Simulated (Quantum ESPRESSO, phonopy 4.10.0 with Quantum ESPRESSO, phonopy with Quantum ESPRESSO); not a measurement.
## MoS2: vibrational entropy S against temperature, fitted and tested on a withheld row

System: MoS2, 1 Mo and 2 S in the cell. Cell as run: a = 3.128, b = 3.128, c = 18.140 Å, angles 90.0, 90.0, 120.0°, 3 atoms.

Method: DFT PBEsol+D3, plane waves, GBRV ultrasoft pseudopotentials (phonopy 4.10.0 with Quantum ESPRESSO 7.5). Settings shared by all rows: X PBEsol+D3, P GBRV ultrasoft, cutoff 40 Ry, smearing width 0.002 Ry, 3×3×1 k-mesh, own relaxed cell on, 3×3×1 supercell, displacement 0.02 Å, n displaced cells 3. Values taken over the cell's volume include its vacuum. These are harmonic frequencies at zero temperature: anharmonic shifts and linewidths and thermal expansion are left out. The sheet is repeated along c with vacuum between and no cut of the Coulomb interaction; the bending branch near Γ is rough.

Harmonic thermodynamic functions per atom, summed by phonopy over a mesh off the zone centre; melting is ignored.

Results; the value marked ? is withheld:

```
temperature (K)  vibrational entropy S (J/mol-atom/K)
              0                                  0.00
             50                                  1.24
            100                                  4.56
            200                                 13.26
            300                                     ?
            400                                 27.24
            500                                 32.36
            600                                 36.66
            700                                 40.35
            800                                 43.58
            900                                 46.45
           1000                                 49.03
```

**Question.** Choose a law, fit it, and give the withheld vibrational entropy S (temperature = 300 K).

**Law.** At high temperature the harmonic entropy is S = 3R [ln(T/θ₀) + 1] + b/T², with kθ₀ the geometric mean of ħω, so S − 3R ln T is a straight line in 1/T² (3R = 24.943 J/(mol K), T in K). Only rows from 300 K up are used. In symbols, S − 3R ln T = c0 + c1 (10⁴/T²), with vibrational entropy S in J/mol-atom/K.

**Fit.** Least squares on 7 rows: the means are 0.026951 for 10⁴/T² and -122.925 for S − 3R ln T; the sums about the means are Sxx = 0.00210642 and Sxy = 0.0428311. So c1 = Sxy/Sxx = 20.3336 and c0 = -122.925 − c1 × 0.026951 = -123.473.

```
temperature (K)    10⁴/T²  S − 3R ln T  computed     fit  computed − fit
            400    0.0625    -122.2075     27.24  27.245          -0.005
            500      0.04    -122.6535     32.36  32.354           0.006
            600  0.027778    -122.9012     36.66  36.653           0.007
            700  0.020408    -123.0562     40.35  40.348           0.002
            800  0.015625    -123.1569     43.58  43.582          -0.002
            900  0.012346    -123.2249     46.45  46.453          -0.003
           1000      0.01    -123.2729     49.03  49.033          -0.003
```

The intercept is 3R (1 − ln θ₀), so θ₀ = exp(1 − c0/3R) = 384 K, or 267 cm⁻¹.

**Prediction.** At temperature = 300 K, 10⁴/T² = 0.11111, the fit gives S − 3R ln T = -121.2137, so the law predicts 21.058 J/mol-atom/K. The computed value is 21.00 J/mol-atom/K, 0.058 below the prediction (0.3 % of it). The row lies beyond the fitted rows, so this is an extrapolation.

So the prediction fails: the law follows the fitted rows but not this one.

The run (Quantum ESPRESSO, forces on displaced supercells, PBEsol+D3, MoS2, 3 atoms in the unit cell, k-mesh 3×3×1, supercell 3×3×1) took 40 min on 4 threads of Arm Neoverse V1, shared host.

[Host names and launcher messages were left out of these logs when they were recorded.]

[Logs are printed without paths, hosts, clocks, repeated set-up lines and the standing remarks that a program may print on its own settings, such as how far it seeks lower states.]

[Hosts, paths, dates, database ids (printed as entryN), source tags and the programs' standing remarks are cut or masked in the printed files.]
